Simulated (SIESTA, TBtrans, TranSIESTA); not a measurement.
# Transport through 1 layer of Rh in Ta(100), on the host's in-plane sites, first of a series

Aim: the trend of the conductance over a series that starts from 1 layer of Rh in Ta(100), on the host's in-plane sites. The current runs along the third cell vector; the first and last atoms are layers of the leads.

Calculated with SIESTA 5.4.2, TranSIESTA 5.4.2 and TBtrans 5.4.2; PBE, numerical atomic orbitals (DZP), PseudoDojo norm-conserving files converted to PSML; Green functions with half-infinite leads, in the first sound run; inputs show where later runs differ.

Report form: the programs' logs are mostly left out.

**1. The starting structure**

The cell holds 14 atoms: 13 Ta and 1 Rh. Its edges and angles: a = 3.320 Å, b = 3.320 Å, c = 22.854 Å, α = 90.0°, β = 90.0°, γ = 90.0°. Regions: left electrode layer, 4 atoms (4 Ta); scattering region, 6 atoms (5 Ta and 1 Rh); right electrode layer, 4 atoms (4 Ta). The structure's axis is c.

Coordinates:

```xyz
14
Lattice="3.3200 0.0000 0.0000 0.0000 3.3200 0.0000 0.0000 0.0000 22.8543" Properties=species:S:1:pos:R:3 pbc="T T T"
Ta    0.0000    0.0000    0.8300
Ta    1.6600    1.6600    2.4900
Ta    0.0000    0.0000    4.1500
Ta    1.6600    1.6600    5.8100
Ta    0.0000    0.0000    7.4700
Ta    1.6600    1.6600    9.1300
Rh    0.0000    0.0000   10.5971
Ta    1.6600    1.6600   12.0643
Ta    0.0000    0.0000   13.7243
Ta    1.6600    1.6600   15.3843
Ta    0.0000    0.0000   17.0443
Ta    1.6600    1.6600   18.7043
Ta    0.0000    0.0000   20.3643
Ta    1.6600    1.6600   22.0243
```

**2. The electrode**

First the electrode alone: a periodic run of one principal layer, saved for the self-energies. Its Fermi level is the reference for all that follows.

The input, ELEC.fdf:

```
SystemLabel ELEC
NumberOfAtoms 4
NumberOfSpecies 2
%block ChemicalSpeciesLabel
  1 73 Ta
  2 45 Rh
%endblock ChemicalSpeciesLabel
LatticeConstant 1.0 Ang
%block LatticeVectors
  3.320000 0.000000 0.000000
  0.000000 3.320000 0.000000
  0.000000 0.000000 6.640000
%endblock LatticeVectors
AtomicCoordinatesFormat Ang
%block AtomicCoordinatesAndAtomicSpecies
  0.000000 0.000000 0.830000 1
  1.660000 1.660000 2.490000 1
  0.000000 0.000000 4.150000 1
  1.660000 1.660000 5.810000 1
%endblock AtomicCoordinatesAndAtomicSpecies
XC.Functional GGA
XC.Authors PBE
PAO.BasisSize DZP
PAO.EnergyShift 0.01 Ry
PAO.SplitNorm 0.15
Mesh.Cutoff 300 Ry
ElectronicTemperature 300 K
Spin non-polarized
MaxSCFIterations 200
SCF.MustConverge true
SCF.DM.Tolerance 0.0001
SCF.H.Tolerance 0.001 eV
SCF.Mixer.Method Pulay
SCF.Mixer.Weight 0.05
SCF.Mixer.History 10
WriteMullikenPop 1
%block kgrid.MonkhorstPack
  8 0 0 0.0
  0 8 0 0.0
  0 0 14 0.0
%endblock kgrid.MonkhorstPack
Diag.ParallelOverK true
TS.HS.Save true
TS.DE.Save true
```

The run is started by

```console
OMP_NUM_THREADS=1 mpirun -n 4 siesta ELEC.fdf > s0.lead.out
```

Run time: 15 s. Hardware: 4 MPI ranks of Arm Neoverse V1, shared host; peak memory 0.74 GiB.

This step gave:

```
free energy                                    : -7083.1766 eV
Fermi energy                                   : -3.542 eV
orbitals                                       : 76
largest coupling past the next principal layer : 0 eV
```

SIESTA lists orbital radii in bohr. The longest on the lead's atoms, 6.78 bohr, is 3.59 Å, so two such orbitals overlap up to 7.17 Å; the nearest atoms of layers two apart are 8.63 Å apart. The projectors of the pseudopotentials let the Hamiltonian reach a little farther than the overlap.

A principal layer may touch only the next one. The stored Hamiltonian has no element past the next layer.

**3. The junction at zero bias, 14 atoms, case layers 1**

This step: PBE, numerical atomic orbitals (DZP), PseudoDojo norm-conserving files converted to PSML; open system by non-equilibrium Green functions (TranSIESTA 5.4.2).

The scattering region is made self-consistent with the leads attached; the density comes from a contour in the complex plane, and the charge is free to flow in or out.

The input, DEV.fdf:

```
SystemLabel DEV
NumberOfAtoms 14
NumberOfSpecies 2
%block ChemicalSpeciesLabel
  1 73 Ta
  2 45 Rh
%endblock ChemicalSpeciesLabel
LatticeConstant 1.0 Ang
%block LatticeVectors
  3.320000 0.000000 0.000000
  0.000000 3.320000 0.000000
  0.000000 0.000000 22.854266
%endblock LatticeVectors
AtomicCoordinatesFormat Ang
%block AtomicCoordinatesAndAtomicSpecies
  0.000000 0.000000 0.830000 1
  1.660000 1.660000 2.490000 1
  0.000000 0.000000 4.150000 1
  1.660000 1.660000 5.810000 1
  0.000000 0.000000 7.470000 1
  1.660000 1.660000 9.130000 1
  0.000000 0.000000 10.597133 2
  1.660000 1.660000 12.064266 1
  0.000000 0.000000 13.724266 1
  1.660000 1.660000 15.384266 1
  0.000000 0.000000 17.044266 1
  1.660000 1.660000 18.704266 1
  0.000000 0.000000 20.364266 1
  1.660000 1.660000 22.024266 1
%endblock AtomicCoordinatesAndAtomicSpecies
XC.Functional GGA
XC.Authors PBE
PAO.BasisSize DZP
PAO.EnergyShift 0.01 Ry
PAO.SplitNorm 0.15
Mesh.Cutoff 300 Ry
ElectronicTemperature 300 K
Spin non-polarized
MaxSCFIterations 200
SCF.MustConverge true
SCF.DM.Tolerance 0.002
SCF.H.Tolerance 0.03 eV
TS.SCF.DM.Tolerance 0.0001
TS.SCF.H.Tolerance 2.205e-04 Ry
SCF.Mixer.Method Pulay
SCF.Mixer.Weight 0.05
SCF.Mixer.History 10
WriteMullikenPop 1
%block kgrid.MonkhorstPack
  8 0 0 0.0
  0 8 0 0.0
  0 0 2 0.0
%endblock kgrid.MonkhorstPack
%block TS.Elecs
  Left
  Right
%endblock TS.Elecs
%block TS.Elec.Left
  HS ELEC.TSHS
  DM-init bulk
  chemical-potential Left
  semi-inf-direction -A3
  electrode-position 1
  bulk true
  Eta 0.0001 eV
  Out-of-core true
  tbt.Out-of-core false
%endblock TS.Elec.Left
%block TS.Elec.Right
  HS ELEC.TSHS
  DM-init bulk
  chemical-potential Right
  semi-inf-direction +A3
  electrode-position end -1
  bulk true
  Eta 0.0001 eV
  Out-of-core true
  tbt.Out-of-core false
%endblock TS.Elec.Right
%block TS.ChemPots
  Left
  Right
%endblock TS.ChemPots
%block TS.ChemPot.Left
  mu V/2
  contour.eq
    begin
      C-Left
      T-Left
    end
%endblock TS.ChemPot.Left
%block TS.Contour.C-Left
  part circle
  from -100.0 eV + V/2 to -10 kT + V/2
  points 40
  method g-legendre
%endblock TS.Contour.C-Left
%block TS.Contour.T-Left
  part tail
  from prev to inf
  points 10
  method g-fermi
%endblock TS.Contour.T-Left
%block TS.ChemPot.Right
  mu -V/2
  contour.eq
    begin
      C-Right
      T-Right
    end
%endblock TS.ChemPot.Right
%block TS.Contour.C-Right
  part circle
  from -100.0 eV - V/2 to -10 kT - V/2
  points 40
  method g-legendre
%endblock TS.Contour.C-Right
%block TS.Contour.T-Right
  part tail
  from prev to inf
  points 10
  method g-fermi
%endblock TS.Contour.T-Right
TS.Elecs.Neglect.Principal true
TS.Contours.Eq.Pole 2.5 eV
%block TS.Contours.nEq
  neq
%endblock TS.Contours.nEq
%block TS.Contour.nEq.neq
  part line
  from -|V|/2 - 5 kT to |V|/2 + 5 kT
  delta 0.02 eV
  method mid-rule
%endblock TS.Contour.nEq.neq
Diag.ParallelOverK true
SaveElectrostaticPotential true
DM.UseSaveDM true
SolutionMethod transiesta
TS.Voltage 0 eV
TS.SCF.dQ.Converge false
TS.Contours.nEq.Eta 0.005 eV
```

The run is started by

```console
OMP_NUM_THREADS=1 mpirun -n 4 siesta DEV.fdf > s0.scf0.out
```

The job ended after 4.2 min (4 MPI ranks; peak memory 1 GiB).

Numbers from this step:

```
orbitals                         : 266
excess charge of the open region : -9.50e-4 e
```

The open region is not held to a fixed charge; it ends 9.5e-4 electron under neutrality, which is small. The largest force on an atom between the electrode layers and over 3 Å from them is 1.3 eV/Å, so this geometry lies well off its minimum at this level.

**4. T(E) at 0 V, 14 atoms, case layers 1**

This step: PBE, numerical atomic orbitals (DZP), PseudoDojo norm-conserving files converted to PSML; open system by non-equilibrium Green functions (TBtrans 5.4.2).

T(E) comes from the Green function of the saved Hamiltonian with both leads attached, energy by energy.

The input, TBT.fdf:

```
TS.Voltage 0 eV
%block TBT.k
  16 0 0 0.0
  0 16 0 0.0
  0 0 1 0.0
%endblock TBT.k
%block TBT.Contour.line
  from -1.02 eV to 1.02 eV
  delta 0.04 eV
  method mid-rule
%endblock TBT.Contour.line
TBT.T.Bulk true
TBT.DOS.Gf true
TBT.T.Eig 0
TBT.Elecs.Eta 0.0001 eV
%include DEV.fdf
```

The run is started by

```console
OMP_NUM_THREADS=1 mpirun -n 4 tbtrans TBT.fdf > s0.tbt0.out
```

Elapsed: 87 s, on 4 MPI ranks; peak memory 0.2 GiB.

This step gave:

```
transmission at the Fermi level : 1.212
open channels of the lead       : 2.557
conductance                     : 1.225 G₀
conductance per area            : 8.61e14 S/m²
```

One spin. Transmission against energy, zero at the Fermi level:

```csv
energy (eV),transmission
-1.000,0.839
-0.960,0.842
-0.880,0.816
-0.840,0.796
-0.800,0.788
-0.720,0.761
-0.680,0.809
-0.640,0.825
-0.560,0.849
-0.520,0.854
-0.440,0.923
-0.400,0.940
-0.360,0.988
-0.280,1.14
-0.240,1.19
-0.200,1.22
-0.120,1.26
-0.080,1.26
-0.040,1.24
0.000,1.21
0.040,1.22
0.080,1.21
0.120,1.20
0.200,1.19
0.240,1.18
0.280,1.16
0.360,1.11
0.400,1.09
0.440,1.06
0.520,0.942
0.560,0.845
0.640,0.779
0.680,0.757
0.720,0.719
0.800,0.546
0.840,0.547
0.880,0.502
0.960,0.499
1.000,0.487
```

At the mean Fermi level; k in fractions of b1, b2. Transmission by k, the first 40 of 130 rows:

| k1 | k2 | weight | t |
| --- | --- | --- | --- |
| -0.4375 | 0 | 0.007812 | 2.73 |
| -0.375 | 0 | 0.007812 | 2.594 |
| -0.3125 | 0 | 0.007812 | 2.081 |
| -0.25 | 0 | 0.007812 | 1.819 |
| -0.1875 | 0 | 0.007812 | 1.412 |
| -0.125 | 0 | 0.007812 | 0.1869 |
| -0.0625 | 0 | 0.007812 | 0.01607 |
| 0 | 0 | 0.003906 | 0.6161 |
| 0.5 | 0 | 0.003906 | 2.377 |
| -0.4375 | 0.0625 | 0.007812 | 2.796 |
| -0.375 | 0.0625 | 0.007812 | 2.636 |
| -0.3125 | 0.0625 | 0.007812 | 2.038 |
| -0.25 | 0.0625 | 0.007812 | 1.445 |
| -0.1875 | 0.0625 | 0.007812 | 1.109 |
| -0.125 | 0.0625 | 0.007812 | 0.03567 |
| -0.0625 | 0.0625 | 0.007812 | 0.06621 |
| 0 | 0.0625 | 0.007812 | 0.01607 |
| 0.0625 | 0.0625 | 0.007812 | 0.06621 |
| 0.125 | 0.0625 | 0.007812 | 0.03567 |
| 0.1875 | 0.0625 | 0.007812 | 1.109 |
| 0.25 | 0.0625 | 0.007812 | 1.445 |
| 0.3125 | 0.0625 | 0.007812 | 2.038 |
| 0.375 | 0.0625 | 0.007812 | 2.636 |
| 0.4375 | 0.0625 | 0.007812 | 2.796 |
| 0.5 | 0.0625 | 0.007812 | 2.625 |
| -0.4375 | 0.125 | 0.007812 | 2.313 |
| -0.375 | 0.125 | 0.007812 | 2.135 |
| -0.3125 | 0.125 | 0.007812 | 1.007 |
| -0.25 | 0.125 | 0.007812 | 1.065 |
| -0.1875 | 0.125 | 0.007812 | 0.8034 |
| -0.125 | 0.125 | 0.007812 | 0.7845 |
| -0.0625 | 0.125 | 0.007812 | 0.03567 |
| 0 | 0.125 | 0.007812 | 0.1869 |
| 0.0625 | 0.125 | 0.007812 | 0.03567 |
| 0.125 | 0.125 | 0.007812 | 0.7845 |
| 0.1875 | 0.125 | 0.007812 | 0.8034 |
| 0.25 | 0.125 | 0.007812 | 1.065 |
| 0.3125 | 0.125 | 0.007812 | 1.007 |
| 0.375 | 0.125 | 0.007812 | 2.135 |
| 0.4375 | 0.125 | 0.007812 | 2.313 |

Mulliken DOS an atom, one spin over height of the atomic layer and energy from the Fermi level.

Values in states/eV, 22 rows by 6 columns, each cell a mean:
```
0.21 0.29 0.16 0.28 0.21 0.13
0.27 0.51 0.37 0.50 0.28 0.18
0.31 0.59 0.51 0.59 0.33 0.21
0.69 1.89 1.58 1.85 0.77 0.56
0.24 0.62 0.46 0.62 0.26 0.28
0.30 1.10 1.59 1.10 0.32 0.29
0.28 0.34 0.28 0.34 0.30 0.31
0.31 0.32 0.25 0.32 0.33 0.33
0.33 0.32 0.25 0.32 0.35 0.35
0.37 0.34 0.25 0.33 0.40 0.40
0.44 0.39 0.31 0.38 0.48 0.48
0.47 0.40 0.33 0.40 0.52 0.54
0.50 0.40 0.32 0.40 0.55 0.59
0.54 0.44 0.38 0.43 0.60 0.64
0.57 0.46 0.37 0.46 0.65 0.71
0.55 0.43 0.29 0.42 0.63 0.70
0.62 0.49 0.36 0.49 0.71 0.74
0.56 0.46 0.34 0.46 0.64 0.68
0.54 0.46 0.39 0.46 0.63 0.68
0.67 0.61 0.55 0.61 0.77 0.72
0.56 0.48 0.41 0.48 0.64 0.61
0.57 0.48 0.39 0.48 0.65 0.62
```
Columns: height of the atomic layer (Å) from 7.47 to 15.4 (not evenly spaced); rows upwards: energy from the Fermi level (eV) from -1 to 1.

One spin. Open channels of the lead against energy, zero at the Fermi level:

| energy (eV) | open channels of the lead |
| --- | --- |
| -1.000 | 2.18 |
| -0.920 | 2.12 |
| -0.800 | 2.18 |
| -0.720 | 2.21 |
| -0.600 | 2.28 |
| -0.520 | 2.38 |
| -0.440 | 2.63 |
| -0.320 | 3.10 |
| -0.240 | 3.01 |
| -0.160 | 2.81 |
| -0.040 | 2.57 |
| 0.000 | 2.56 |
| 0.040 | 2.56 |
| 0.160 | 2.10 |
| 0.240 | 2.00 |
| 0.320 | 1.95 |
| 0.440 | 1.78 |
| 0.520 | 1.62 |
| 0.600 | 1.42 |
| 0.720 | 1.04 |
| 0.800 | 0.961 |
| 0.920 | 0.992 |
| 1.000 | 0.898 |

One spin; device region. Density of states, device against energy, zero at the Fermi level; read off at these points:

| energy (eV) | density of states, device (states/eV) |
| --- | --- |
| -1.000 | 3.30 |
| -0.920 | 3.02 |
| -0.880 | 3.01 |
| -0.800 | 4.85 |
| -0.720 | 3.17 |
| -0.640 | 3.10 |
| -0.600 | 3.00 |
| -0.520 | 3.62 |
| -0.440 | 3.05 |
| -0.360 | 2.95 |
| -0.320 | 3.40 |
| -0.240 | 3.05 |
| -0.160 | 2.80 |
| -0.120 | 2.73 |
| -0.040 | 2.61 |
| 0.000 | 2.69 |
| 0.040 | 2.49 |
| 0.120 | 2.10 |
| 0.160 | 2.01 |
| 0.240 | 1.92 |
| 0.320 | 1.88 |
| 0.360 | 1.82 |
| 0.440 | 1.84 |
| 0.520 | 7.82 |
| 0.600 | 2.48 |
| 0.640 | 2.12 |
| 0.680 | 14.4 |
| 0.720 | 1.94 |
| 0.800 | 2.57 |
| 0.880 | 2.02 |
| 0.920 | 1.59 |
| 1.000 | 1.17 |

The conductance is 1.23 G0. By hand: With G0 = 2e²/h = 77.48 µS, G = 1.23 × 77.48 µS = 94.9 µS, a resistance of 10.5 kΩ a cell. Per area that is a resistance of 0.00116 Ω µm², or 0.605 fΩ m² once the contact resistance of the lead's 2.557 channels (thermal mean) is taken off.

**5. The junction at zero bias, 14 atoms, case layers 2**

This step: PBE, numerical atomic orbitals (DZP), PseudoDojo norm-conserving files converted to PSML; open system by non-equilibrium Green functions (TranSIESTA 5.4.2).

System of this step: 2 layers of Rh in Ta(100), on the host's in-plane sites. The cell holds 14 atoms: 12 Ta and 2 Rh. Its edges and angles: a = 3.320 Å, b = 3.320 Å, c = 22.469 Å, α = 90.0°, β = 90.0°, γ = 90.0°. Regions: left electrode layer, 4 atoms (4 Ta); scattering region, 6 atoms (4 Ta and 2 Rh); right electrode layer, 4 atoms (4 Ta). The structure's axis is c.

Changed here: layers 2.

DEV.fdf: that of step 3 with these lines changed.

```diff
@@ -11,3 +11,3 @@
   0.000000 3.320000 0.000000
-  0.000000 0.000000 22.854266
+  0.000000 0.000000 22.468532
 %endblock LatticeVectors
@@ -22,9 +22,9 @@
   0.000000 0.000000 10.597133 2
-  1.660000 1.660000 12.064266 1
-  0.000000 0.000000 13.724266 1
-  1.660000 1.660000 15.384266 1
-  0.000000 0.000000 17.044266 1
-  1.660000 1.660000 18.704266 1
-  0.000000 0.000000 20.364266 1
-  1.660000 1.660000 22.024266 1
+  1.660000 1.660000 11.871399 2
+  0.000000 0.000000 13.338532 1
+  1.660000 1.660000 14.998532 1
+  0.000000 0.000000 16.658532 1
+  1.660000 1.660000 18.318532 1
+  0.000000 0.000000 19.978532 1
+  1.660000 1.660000 21.638532 1
 %endblock AtomicCoordinatesAndAtomicSpecies
@@ -51,3 +51,3 @@
   0 8 0 0.0
-  0 0 2 0.0
+  0 0 3 0.0
 %endblock kgrid.MonkhorstPack
```

The run is started by

```console
OMP_NUM_THREADS=1 mpirun -n 4 siesta DEV.fdf > s1.scf0.out
```

Elapsed: 4.5 min, on 4 MPI ranks; peak memory 1 GiB.

The open region is not held to a fixed charge; it ends 0.0024 electron under neutrality, which is small. The largest force on an atom between the electrode layers and over 3 Å from them is 1.9 eV/Å, so this geometry lies well off its minimum at this level.

**6. Transmission at zero bias, 14 atoms, case layers 2**

This step: PBE, numerical atomic orbitals (DZP), PseudoDojo norm-conserving files converted to PSML; open system by non-equilibrium Green functions (TBtrans 5.4.2).

TBT.fdf is that of step 4.

The run is started by

```console
OMP_NUM_THREADS=1 mpirun -n 4 tbtrans TBT.fdf > s1.tbt0.out
```

Wall time 88 s (4 MPI ranks); peak memory 0.2 GiB.

One spin. The transmission by energy, zero at the Fermi level:

| energy (eV) | transmission |
| --- | --- |
| -1.000 | 0.859 |
| -0.960 | 0.874 |
| -0.880 | 0.867 |
| -0.840 | 0.855 |
| -0.800 | 0.807 |
| -0.720 | 0.789 |
| -0.680 | 0.828 |
| -0.640 | 0.782 |
| -0.560 | 0.795 |
| -0.520 | 0.802 |
| -0.480 | 0.949 |
| -0.440 | 0.894 |
| -0.400 | 0.912 |
| -0.360 | 0.919 |
| -0.280 | 1.02 |
| -0.240 | 1.06 |
| -0.200 | 1.10 |
| -0.120 | 1.16 |
| -0.080 | 1.14 |
| -0.040 | 1.12 |
| 0.000 | 1.10 |
| 0.040 | 1.04 |
| 0.080 | 1.01 |
| 0.120 | 0.945 |
| 0.200 | 0.974 |
| 0.240 | 0.971 |
| 0.280 | 0.959 |
| 0.360 | 0.937 |
| 0.400 | 0.922 |
| 0.440 | 0.877 |
| 0.520 | 0.806 |
| 0.560 | 0.744 |
| 0.640 | 0.699 |
| 0.680 | 0.633 |
| 0.720 | 0.615 |
| 0.800 | 0.619 |
| 0.840 | 0.630 |
| 0.880 | 0.583 |
| 0.960 | 0.521 |
| 1.000 | 0.481 |

The conductance is 1.09 G0, 11 % under that of the case layers 1. By hand: Mott's formula S = −(π²k²T/3e) d ln T/dE has the factor 7.33 µV/K × eV at 300 K; T(−0.05 eV) = 1.129 and T(+0.05 eV) = 1.034 give a slope of -0.878 per eV and S ≈ 6.44 µV/K, against 5.77 from the full integral. Per area that is a resistance of 0.00131 Ω µm², or 0.754 fΩ m² once the contact resistance of the lead's 2.557 channels (thermal mean) is taken off.

**7. The junction at zero bias, 16 atoms, case layers 3**

This step: PBE, numerical atomic orbitals (DZP), PseudoDojo norm-conserving files converted to PSML; open system by non-equilibrium Green functions (TranSIESTA 5.4.2).

System of this step: 3 layers of Rh in Ta(100), on the host's in-plane sites. The cell holds 16 atoms: 13 Ta and 3 Rh. Cell: a = 3.320 Å, b = 3.320 Å, c = 25.403 Å, α = 90.0°, β = 90.0°, γ = 90.0°. Regions: left electrode layer, 4 atoms (4 Ta); scattering region, 8 atoms (5 Ta and 3 Rh); right electrode layer, 4 atoms (4 Ta). The structure's axis is c.

Changed here: layers 3.

DEV.fdf: that of step 5 with these lines changed.

```diff
@@ -1,3 +1,3 @@
 SystemLabel DEV
-NumberOfAtoms 14
+NumberOfAtoms 16
 NumberOfSpecies 2
@@ -11,3 +11,3 @@
   0.000000 3.320000 0.000000
-  0.000000 0.000000 22.468532
+  0.000000 0.000000 25.402799
 %endblock LatticeVectors
@@ -23,8 +23,10 @@
   1.660000 1.660000 11.871399 2
-  0.000000 0.000000 13.338532 1
-  1.660000 1.660000 14.998532 1
-  0.000000 0.000000 16.658532 1
-  1.660000 1.660000 18.318532 1
-  0.000000 0.000000 19.978532 1
-  1.660000 1.660000 21.638532 1
+  0.000000 0.000000 13.145665 2
+  1.660000 1.660000 14.612799 1
+  0.000000 0.000000 16.272799 1
+  1.660000 1.660000 17.932799 1
+  0.000000 0.000000 19.592799 1
+  1.660000 1.660000 21.252799 1
+  0.000000 0.000000 22.912799 1
+  1.660000 1.660000 24.572799 1
 %endblock AtomicCoordinatesAndAtomicSpecies
@@ -51,3 +53,3 @@
   0 8 0 0.0
-  0 0 3 0.0
+  0 0 2 0.0
 %endblock kgrid.MonkhorstPack
```

The run is started by

```console
OMP_NUM_THREADS=1 mpirun -n 4 siesta DEV.fdf > s2.scf0.out
```

Wall time 3.7 min (4 MPI ranks); peak memory 1.1 GiB.

The open region is not held to a fixed charge; it ends 0.0018 electron under neutrality, which is small. The largest force on an atom between the electrode layers and over 3 Å from them is 1.7 eV/Å, so this geometry lies well off its minimum at this level.

**8. T(E) at 0 V, 16 atoms, case layers 3**

This step: PBE, numerical atomic orbitals (DZP), PseudoDojo norm-conserving files converted to PSML; open system by non-equilibrium Green functions (TBtrans 5.4.2).

TBT.fdf is that of step 6.

The run is started by

```console
OMP_NUM_THREADS=1 mpirun -n 4 tbtrans TBT.fdf > s2.tbt0.out
```

It took 90 s on 4 MPI ranks; peak memory 0.2 GiB.

One spin. Transmission against energy, zero at the Fermi level:

energy (eV), transmission and a bar from the least value:
```
   -1.000       0.77 ###############
   -0.920       0.85 ###################
   -0.880       0.86 ###################
   -0.800       0.77 ################
   -0.720       0.79 ################
   -0.640       0.87 ###################
   -0.600       0.84 ##################
   -0.520       0.81 #################
   -0.440       0.85 ###################
   -0.360       1.03 #########################
   -0.320       1.10 ############################
   -0.280       1.16 ##############################
   -0.240       1.15 ##############################
   -0.160       1.11 ############################
   -0.120       1.12 #############################
   -0.040       1.06 ##########################
    0.000       1.01 #########################
    0.040       0.95 ######################
    0.120       0.91 #####################
    0.160       0.88 ###################
    0.240       0.76 ###############
    0.320       0.67 ############
    0.360       0.62 ##########
    0.440       0.53 ######
    0.520       0.45 ####
    0.600       0.41 ##
    0.640       0.41 ##
    0.720       0.41 ##
    0.800       0.40 ##
    0.880       0.41 ##
    0.920       0.39 #
    1.000       0.35
```

The conductance is 1.01 G0, 18 % under that of the case layers 1. Per area that is a resistance of 0.00141 Ω µm², or 0.854 fΩ m² once the contact resistance of the lead's 2.557 channels (thermal mean) is taken off.

[end of part 1 of 2]

[Logs are printed without paths, hosts, clocks, repeated set-up lines and the standing remarks that a program may print on its own settings, such as how far it seeks lower states.]

[Hosts, paths, dates, database ids (printed as entryN), source tags and the programs' standing remarks are cut or masked in the printed files.]
